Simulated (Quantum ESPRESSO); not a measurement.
# O on fcc sites of Ni(111): a series in the coverage, part 8 of 11

Wanted: a table for O on fcc sites of Ni(111) against the coverage, and what can be fitted to it.

Quantum ESPRESSO 7.5; plane-wave DFT, PBE, GBRV ultrasoft pseudopotentials.

So far. Step 7 (Relaxation with pw.x, 0.1667 ML): The relaxation lowers the energy by 7 meV an atom. On the free atoms the largest force ends at 0.052 eV/Å. Step 8 (SCF with pw.x, 0.1667 ML): Inside the slab this potential holds the local part of the pseudopotentials, which can be repulsive at the nuclei; only its value in the vacuum has a meaning of its own.

### 9. Relaxing the ions, 0.75 ML

System of this step: Ni(111), 3 layers, 4 sites a cell, 3 O on fcc sites. The cell holds 15 atoms: 12 Ni and 3 O. Cell: a = 4.975 Å, b = 4.975 Å, c = 19.294 Å, α = 90.0°, β = 90.0°, γ = 60.0°. It derives from Ni. Vacuum lies along c.

The input, m6.relax.in:

```
&control
  prefix = 'm6.relax'
  outdir = './out'
  pseudo_dir = './pseudo'
  nstep = 70
  forc_conv_thr = 0.0015
  calculation = 'relax'
/
&system
  ibrav = 0
  nat = 15
  ntyp = 2
  ecutwfc = 40
  ecutrho = 200
  occupations = 'smearing'
  smearing = 'mv'
  degauss = 0.02
  nspin = 2
  starting_magnetization(1) = 0.12
/
&electrons
  conv_thr = 1e-07
  mixing_beta = 0.3
  electron_maxstep = 120
  mixing_mode = 'local-TF'
/
&ions
/
ATOMIC_SPECIES
  Ni  58.6934  ni_pbe_v1.4.uspp.F.UPF
  O   15.9990  o_pbe_v1.2.uspp.F.UPF
CELL_PARAMETERS angstrom
  4.97456844933298 0.00000000000000 0.00000000000000
  2.48728422466649 4.30810264998692 0.00000000000000
  0.00000000000000 0.00000000000000 19.29406685447100
ATOMIC_POSITIONS crystal
  Ni  0.000000000000 0.500000000000 0.362553423773 0 0 0
  Ni  0.500000000000 0.000000000000 0.362553423773 0 0 0
  Ni  0.500000000000 0.500000000000 0.362553423773 0 0 0
  Ni  0.000000000000 0.000000000000 0.362553423773 0 0 0
  Ni  0.166666666700 0.666666666700 0.467811640226 0 0 0
  Ni  0.666666666700 0.166666666700 0.467811640226 0 0 0
  Ni  0.666666666700 0.666666666700 0.467811640226 0 0 0
  Ni  0.166666666700 0.166666666700 0.467811640226 0 0 0
  Ni  0.833333333300 0.333333333300 0.573069856680
  Ni  0.333333333300 0.833333333300 0.573069856680
  Ni  0.333333333300 0.333333333300 0.573069856680
  Ni  0.833333333300 0.833333333300 0.573069856680
  O   0.000000000000 0.500000000000 0.637446576227
  O   0.500000000000 0.000000000000 0.637446576227
  O   0.500000000000 0.500000000000 0.637446576227
K_POINTS automatic
  5 5 1 0 0 0
```

Started as:

```sh
$ OMP_NUM_THREADS=1 mpirun -n 16 pw.x -nk 2 -in m6.relax.in > m6.relax.out
```

Log:

```text
[banner, memory and clock lines left out]
Program PWSCF v.7.5 starts
[...]
Message from routine setup:
[...]
number of electrons       =       234.00
     number of Kohn-Sham states=          140
     kinetic-energy cutoff     =      40.0000  Ry
     charge density cutoff     =     200.0000  Ry
[...]
number of k points=     5  Marzari-Vanderbilt smearing, width (Ry)=  0.0200
[...]
Dense  grid:   133125 G-vectors     FFT dimensions: (  45,  45, 180)
[...]
negative rho (up, down):  3.213E-03 2.499E-03
     Starting wfcs are  168 randomized atomic wfcs
[...]
negative rho (up, down):  4.206E-01 4.136E-01
[...]
estimated scf accuracy    <    2839.89706603 Ry
     total magnetization       =     4.73 Bohr mag/cell
     absolute magnetization    =     5.51 Bohr mag/cell
[...]
negative rho (up, down):  4.580E-01 4.530E-01
[...]
estimated scf accuracy    <     510.64809779 Ry
     total magnetization       =     4.37 Bohr mag/cell
     absolute magnetization    =     4.99 Bohr mag/cell
[...]
negative rho (up, down):  3.715E-01 3.683E-01
[...]
estimated scf accuracy    <      61.67994845 Ry
     total magnetization       =     6.07 Bohr mag/cell
     absolute magnetization    =     7.02 Bohr mag/cell
[...]
negative rho (up, down):  2.646E-01 2.635E-01
[...]
estimated scf accuracy    <      12.54223601 Ry
     total magnetization       =     7.14 Bohr mag/cell
     absolute magnetization    =     8.16 Bohr mag/cell
[...]
negative rho (up, down):  2.440E-01 2.434E-01
[...]
estimated scf accuracy    <      26.86614845 Ry
     total magnetization       =     4.81 Bohr mag/cell
     absolute magnetization    =     5.96 Bohr mag/cell
[...]
negative rho (up, down):  2.111E-01 2.110E-01
[...]
estimated scf accuracy    <       6.67405700 Ry
     total magnetization       =     6.21 Bohr mag/cell
     absolute magnetization    =     7.09 Bohr mag/cell
[...]
negative rho (up, down):  1.455E-01 1.454E-01
[...]
estimated scf accuracy    <       5.08376947 Ry
     total magnetization       =     6.34 Bohr mag/cell
     absolute magnetization    =     7.18 Bohr mag/cell
[...]
negative rho (up, down):  1.225E-01 1.224E-01
[...]
estimated scf accuracy    <       1.07365088 Ry
     total magnetization       =     7.35 Bohr mag/cell
     absolute magnetization    =     8.14 Bohr mag/cell
[...]
negative rho (up, down):  9.948E-02 9.935E-02
[...]
estimated scf accuracy    <       0.78847659 Ry
     total magnetization       =     7.21 Bohr mag/cell
     absolute magnetization    =     8.03 Bohr mag/cell
[...]
negative rho (up, down):  1.760E-02 1.770E-02
[...]
estimated scf accuracy    <       0.65518275 Ry
     total magnetization       =     7.23 Bohr mag/cell
     absolute magnetization    =     8.07 Bohr mag/cell
[...]
negative rho (up, down):  1.006E-03 1.080E-03
[...]
estimated scf accuracy    <       0.27921304 Ry
     total magnetization       =     7.29 Bohr mag/cell
     absolute magnetization    =     8.19 Bohr mag/cell
[...]
negative rho (up, down):  5.254E-04 3.358E-04
[...]
estimated scf accuracy    <       0.16038474 Ry
     total magnetization       =     7.15 Bohr mag/cell
     absolute magnetization    =     8.09 Bohr mag/cell
[...]
negative rho (up, down):  2.538E-02 2.369E-02
[...]
estimated scf accuracy    <       0.12933026 Ry
     total magnetization       =     7.02 Bohr mag/cell
     absolute magnetization    =     7.99 Bohr mag/cell
[...]
negative rho (up, down):  3.396E-02 3.156E-02
[...]
estimated scf accuracy    <       0.13884091 Ry
     total magnetization       =     6.90 Bohr mag/cell
     absolute magnetization    =     7.93 Bohr mag/cell
[...]
negative rho (up, down):  3.169E-02 2.972E-02
[...]
estimated scf accuracy    <       0.06108765 Ry
     total magnetization       =     6.98 Bohr mag/cell
     absolute magnetization    =     8.02 Bohr mag/cell
[...]
negative rho (up, down):  3.565E-02 3.347E-02
[...]
estimated scf accuracy    <       0.12393797 Ry
     total magnetization       =     7.03 Bohr mag/cell
     absolute magnetization    =     8.07 Bohr mag/cell
[...]
negative rho (up, down):  2.156E-02 1.988E-02
[...]
estimated scf accuracy    <       0.05026274 Ry
     total magnetization       =     6.93 Bohr mag/cell
     absolute magnetization    =     7.97 Bohr mag/cell
[...]
negative rho (up, down):  3.881E-02 3.743E-02
[...]
estimated scf accuracy    <       0.04141158 Ry
     total magnetization       =     6.89 Bohr mag/cell
     absolute magnetization    =     7.94 Bohr mag/cell
[...]
negative rho (up, down):  3.599E-02 3.546E-02
[...]
estimated scf accuracy    <       0.03083330 Ry
     total magnetization       =     6.90 Bohr mag/cell
     absolute magnetization    =     7.95 Bohr mag/cell
[...]
negative rho (up, down):  2.833E-02 2.804E-02
[...]
estimated scf accuracy    <       0.01496629 Ry
     total magnetization       =     6.89 Bohr mag/cell
     absolute magnetization    =     7.94 Bohr mag/cell
[...]
negative rho (up, down):  1.861E-02 1.838E-02
[...]
estimated scf accuracy    <       0.01200100 Ry
     total magnetization       =     6.93 Bohr mag/cell
     absolute magnetization    =     7.96 Bohr mag/cell
[...]
negative rho (up, down):  1.713E-02 1.699E-02
[...]
estimated scf accuracy    <       0.00820687 Ry
     total magnetization       =     6.92 Bohr mag/cell
     absolute magnetization    =     7.95 Bohr mag/cell
[...]
negative rho (up, down):  1.398E-02 1.393E-02
[...]
estimated scf accuracy    <       0.00480172 Ry
     total magnetization       =     6.95 Bohr mag/cell
     absolute magnetization    =     7.97 Bohr mag/cell
[...]
negative rho (up, down):  1.335E-02 1.332E-02
[...]
estimated scf accuracy    <       0.00297395 Ry
     total magnetization       =     6.97 Bohr mag/cell
     absolute magnetization    =     8.00 Bohr mag/cell
[...]
negative rho (up, down):  1.099E-02 1.104E-02
[...]
estimated scf accuracy    <       0.00300863 Ry
     total magnetization       =     6.97 Bohr mag/cell
     absolute magnetization    =     8.00 Bohr mag/cell
[...]
negative rho (up, down):  9.144E-03 9.196E-03
[...]
estimated scf accuracy    <       0.00096392 Ry
     total magnetization       =     6.99 Bohr mag/cell
     absolute magnetization    =     8.02 Bohr mag/cell
[...]
negative rho (up, down):  7.591E-03 7.620E-03
[...]
negative rho (up, down):  1.266E-02 1.269E-02
[...]
estimated scf accuracy    <       0.00572922 Ry
     total magnetization       =     6.88 Bohr mag/cell
     absolute magnetization    =     7.85 Bohr mag/cell
[...]
negative rho (up, down):  1.228E-02 1.231E-02
[...]
estimated scf accuracy    <       0.00579219 Ry
     total magnetization       =     6.92 Bohr mag/cell
     absolute magnetization    =     7.90 Bohr mag/cell
[...]
negative rho (up, down):  1.138E-02 1.140E-02
[...]
estimated scf accuracy    <       0.00228613 Ry
     total magnetization       =     6.93 Bohr mag/cell
     absolute magnetization    =     7.90 Bohr mag/cell
[...]
negative rho (up, down):  1.050E-02 1.052E-02
[...]
estimated scf accuracy    <       0.00227936 Ry
     total magnetization       =     6.94 Bohr mag/cell
     absolute magnetization    =     7.91 Bohr mag/cell
[...]
negative rho (up, down):  9.106E-03 9.118E-03
[...]
estimated scf accuracy    <       0.00162813 Ry
     total magnetization       =     6.95 Bohr mag/cell
     absolute magnetization    =     7.93 Bohr mag/cell
[...]
negative rho (up, down):  6.600E-03 6.627E-03
[...]
estimated scf accuracy    <       0.00048764 Ry
     total magnetization       =     6.96 Bohr mag/cell
     absolute magnetization    =     7.95 Bohr mag/cell
[...]
negative rho (up, down):  5.725E-03 5.760E-03
[...]
estimated scf accuracy    <       0.00018099 Ry
     total magnetization       =     6.96 Bohr mag/cell
     absolute magnetization    =     7.95 Bohr mag/cell
[...]
negative rho (up, down):  4.103E-03 4.171E-03
[...]
estimated scf accuracy    <       0.00014679 Ry
     total magnetization       =     6.96 Bohr mag/cell
     absolute magnetization    =     7.95 Bohr mag/cell
[...]
negative rho (up, down):  2.898E-03 3.006E-03
[...]
estimated scf accuracy    <       0.00009638 Ry
     total magnetization       =     6.96 Bohr mag/cell
     absolute magnetization    =     7.95 Bohr mag/cell
[...]
negative rho (up, down):  2.311E-03 2.438E-03
[...]
estimated scf accuracy    <       0.00003437 Ry
     total magnetization       =     6.96 Bohr mag/cell
     absolute magnetization    =     7.95 Bohr mag/cell
[...]
negative rho (up, down):  1.921E-03 2.076E-03
[...]
estimated scf accuracy    <       0.00001792 Ry
     total magnetization       =     6.96 Bohr mag/cell
     absolute magnetization    =     7.94 Bohr mag/cell
[...]
negative rho (up, down):  1.696E-03 1.867E-03
[...]
estimated scf accuracy    <       0.00002370 Ry
     total magnetization       =     6.96 Bohr mag/cell
     absolute magnetization    =     7.94 Bohr mag/cell
[...]
negative rho (up, down):  1.548E-03 1.729E-03
[...]
estimated scf accuracy    <       0.00001328 Ry
     total magnetization       =     6.96 Bohr mag/cell
     absolute magnetization    =     7.94 Bohr mag/cell
[...]
negative rho (up, down):  1.469E-03 1.654E-03
[...]
estimated scf accuracy    <       0.00000432 Ry
     total magnetization       =     6.96 Bohr mag/cell
     absolute magnetization    =     7.94 Bohr mag/cell
[...]
negative rho (up, down):  1.433E-03 1.629E-03
[...]
estimated scf accuracy    <       0.00000221 Ry
     total magnetization       =     6.96 Bohr mag/cell
     absolute magnetization    =     7.94 Bohr mag/cell
[...]
negative rho (up, down):  1.438E-03 1.637E-03
[...]
estimated scf accuracy    <       0.00000100 Ry
     total magnetization       =     6.96 Bohr mag/cell
     absolute magnetization    =     7.94 Bohr mag/cell
[...]
negative rho (up, down):  1.430E-03 1.630E-03
[...]
estimated scf accuracy    <       0.00000019 Ry
     total magnetization       =     6.96 Bohr mag/cell
     absolute magnetization    =     7.94 Bohr mag/cell
[...]
negative rho (up, down):  1.430E-03 1.631E-03
[...]
estimated scf accuracy    <       0.00000005 Ry
     total magnetization       =     6.96 Bohr mag/cell
     absolute magnetization    =     7.94 Bohr mag/cell
[...]
negative rho (up, down):  1.445E-03 1.647E-03
[...]
the Fermi energy is     2.3985 ev
!    total energy              =   -4215.71148372 Ry
     estimated scf accuracy    <          1.2E-09 Ry
     smearing contrib. (-TS)   =       0.00612550 Ry
     internal energy E=F+TS    =   -4215.71760922 Ry
[...]
one-electron contribution =  -26691.11796350 Ry
     hartree contribution      =   13369.91527610 Ry
     xc contribution           =    -448.17354057 Ry
     ewald contribution        =    9553.65861876 Ry
     total magnetization       =     6.94 Bohr mag/cell
     absolute magnetization    =     7.93 Bohr mag/cell
     convergence has been achieved in  21 iterations
     negative rho (up, down):  1.456E-03 1.646E-03
[...]
Total force =     0.002966     Total SCF correction =     0.000237
[...]
negative rho (up, down):  1.563E-03 1.494E-03
[...]
negative rho (up, down):  1.509E-03 1.557E-03
[...]
estimated scf accuracy    <       0.00015715 Ry
     total magnetization       =     6.94 Bohr mag/cell
     absolute magnetization    =     7.93 Bohr mag/cell
[...]
negative rho (up, down):  1.493E-03 1.572E-03
[...]
estimated scf accuracy    <       0.00006026 Ry
     total magnetization       =     6.94 Bohr mag/cell
     absolute magnetization    =     7.93 Bohr mag/cell
[...]
negative rho (up, down):  1.466E-03 1.589E-03
[...]
estimated scf accuracy    <       0.00002667 Ry
     total magnetization       =     6.94 Bohr mag/cell
     absolute magnetization    =     7.93 Bohr mag/cell
[...]
negative rho (up, down):  1.439E-03 1.605E-03
[...]
estimated scf accuracy    <       0.00001065 Ry
     total magnetization       =     6.94 Bohr mag/cell
     absolute magnetization    =     7.93 Bohr mag/cell
[...]
negative rho (up, down):  1.425E-03 1.611E-03
[...]
estimated scf accuracy    <       0.00000186 Ry
     total magnetization       =     6.94 Bohr mag/cell
     absolute magnetization    =     7.93 Bohr mag/cell
[...]
negative rho (up, down):  1.417E-03 1.612E-03
[...]
estimated scf accuracy    <       0.00000051 Ry
     total magnetization       =     6.94 Bohr mag/cell
     absolute magnetization    =     7.93 Bohr mag/cell
[...]
negative rho (up, down):  1.416E-03 1.611E-03
[...]
estimated scf accuracy    <       0.00000031 Ry
     total magnetization       =     6.94 Bohr mag/cell
     absolute magnetization    =     7.93 Bohr mag/cell
[...]
negative rho (up, down):  1.415E-03 1.607E-03
[...]
estimated scf accuracy    <       0.00000023 Ry
     total magnetization       =     6.94 Bohr mag/cell
     absolute magnetization    =     7.93 Bohr mag/cell
[...]
negative rho (up, down):  1.417E-03 1.605E-03
[...]
estimated scf accuracy    <       0.00000009 Ry
     total magnetization       =     6.94 Bohr mag/cell
     absolute magnetization    =     7.93 Bohr mag/cell
[...]
negative rho (up, down):  1.420E-03 1.605E-03
[...]
estimated scf accuracy    <       0.00000005 Ry
     total magnetization       =     6.94 Bohr mag/cell
     absolute magnetization    =     7.93 Bohr mag/cell
[...]
negative rho (up, down):  1.423E-03 1.608E-03
[...]
estimated scf accuracy    <       0.00000003 Ry
     total magnetization       =     6.94 Bohr mag/cell
     absolute magnetization    =     7.93 Bohr mag/cell
[...]
negative rho (up, down):  1.426E-03 1.614E-03
[...]
estimated scf accuracy    <       0.00000003 Ry
     total magnetization       =     6.94 Bohr mag/cell
     absolute magnetization    =     7.93 Bohr mag/cell
[...]
negative rho (up, down):  1.434E-03 1.624E-03
[...]
estimated scf accuracy    <       0.00000002 Ry
     total magnetization       =     6.94 Bohr mag/cell
     absolute magnetization    =     7.93 Bohr mag/cell
[...]
negative rho (up, down):  1.440E-03 1.631E-03
[...]
```

Run time: 10 min. Hardware: 16 MPI ranks of Arm Neoverse V2, shared host; peak memory 1.8 GiB; 2.8 h of CPU time.

Step by step:

| step | energy less that of the first step (eV) | largest force (eV/Å) |
| --- | --- | --- |
| 1 | 0.0000 | 2.3546 |
| 2 | -0.4613 | 1.2048 |
| 3 | -0.6249 | 0.6955 |
| 4 | -0.6492 | 0.3366 |
| 5 | -0.6582 | 0.0618 |
| 6 | -0.6586 | 0.0455 |
| 7 | -0.6587 | 0.0453 |
| 8 | -0.6589 | 0.0408 |
| 9 | -0.6590 | 0.0302 |

The atoms that moved most (Å):

| atom | dx | dy | dz | length |
| --- | --- | --- | --- | --- |
| O15 | 0.015 | 0.008 | -0.101 | 0.102 |
| O13 | -0.015 | 0.008 | -0.101 | 0.102 |
| O14 | 0.000 | -0.017 | -0.101 | 0.102 |
| Ni9 | 0.000 | -0.046 | 0.072 | 0.085 |
| Ni10 | -0.039 | 0.023 | 0.072 | 0.085 |
| Ni12 | 0.039 | 0.023 | 0.072 | 0.085 |
| Ni11 | 0.000 | 0.000 | 0.082 | 0.082 |

The relaxation lowers the energy by 44 meV an atom. On the free atoms the largest force ends at 0.030 eV/Å.

This step gave:

- free energy: -57357.6772 eV
- Fermi energy: 2.399 eV
- magnetization: 6.94 μB
- absolute magnetization: 7.93 μB

(Part 8 of 11 ends here.)

[Logs are printed without paths, hosts, clocks, repeated set-up lines and the standing remarks that a program may print on its own settings, such as how far it seeks lower states.]

[Hosts, paths, dates, database ids (printed as entryN), source tags and the programs' standing remarks are cut or masked in the printed files.]

[Maps of the electrostatic potential energy from the unnamed code leave out the sawtooth potential of an applied field or a dipole correction, so their vacuum need not be flat; planar profiles and work functions include it.]
